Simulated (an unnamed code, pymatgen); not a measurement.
# Powder pattern of OsRh

Space group Pm-3m (no. 221), a = 3.0757 Å.

```
site  atom    x    y    z
  1a    Os    0    0    0
  1b    Rh  1/2  1/2  1/2
```

The structure is made up (other elements in a known structure type) and was relaxed with DFT (PBE) in that symmetry; it need not be stable.

Q: Which lines appear with neutrons of λ = 1.494 Å between 5° and 120°, and how strong are they (all lines; no thermal factor)?

```
 2θ (°)   d (Å)      I       hkl
 28.112  3.0757    8.2       100
 40.177  2.1749  100.0       110
 49.753  1.7758    3.9       111
 58.122  1.5379   26.9       200
 65.786  1.3755    7.6       210
 73.012  1.2557   77.9       211
 86.776  1.0874   32.3       220
 93.539  1.0252    6.4  221, 300
100.352  0.9726   58.7       310
107.318  0.9274    4.9       311
114.560  0.8879   19.3       222
```

The strongest lines are 110 at 40.18°, 211 at 73.01° and 310 at 100.35°. Calculated with pymatgen: kinematic powder neutron diffraction, constant wavelength, bound coherent scattering lengths of natural elements, Lorentz factor 1/(sin² θ cos θ), nuclear scattering alone.

Intensity goes as |F|² × multiplicity × Lorentz factor, with F = Σ b exp(−B s²) × Σ exp 2πi(hx + ky + lz) over the elements, s = sin θ/λ (b in fm):

| hkl | s (Å⁻¹) | Os: b·T × phase sum | Rh: b·T × phase sum | abs F | m | L | I |
| --- | --- | --- | --- | --- | --- | --- | --- |
| 110 | 0.230 | 10.70 × (1.00) | 5.88 × (1.00) | 16.6 | 12 | 9.0 | 100.0 |
| 211 | 0.398 | 10.70 × (1.00) | 5.88 × (1.00) | 16.6 | 24 | 3.5 | 77.9 |
| 100 | 0.163 | 10.70 × (1.00) | 5.88 × (-1.00) | 4.8 | 6 | 17.5 | 8.2 |

For 110, |F| is 100 % of what all atoms in phase would give; for 100 it is 29 %.

What the underlying runs cost (OsRh), all on 4 threads of Arm Neoverse V1, shared host:

| program | run | level | atoms | k-mesh | cutoff | wall time |
| --- | --- | --- | --- | --- | --- | --- |
| pymatgen | neutron powder pattern | – | – | – | – | 1.3 s |
| unnamed code | cell relaxation | PBE | 2 | 9×9×9 | 420 eV | 5.1 s |

[Logs are printed without paths, hosts, clocks, repeated set-up lines and the standing remarks that a program may print on its own settings, such as how far it seeks lower states.]

[A formula made up here can match a known compound.]
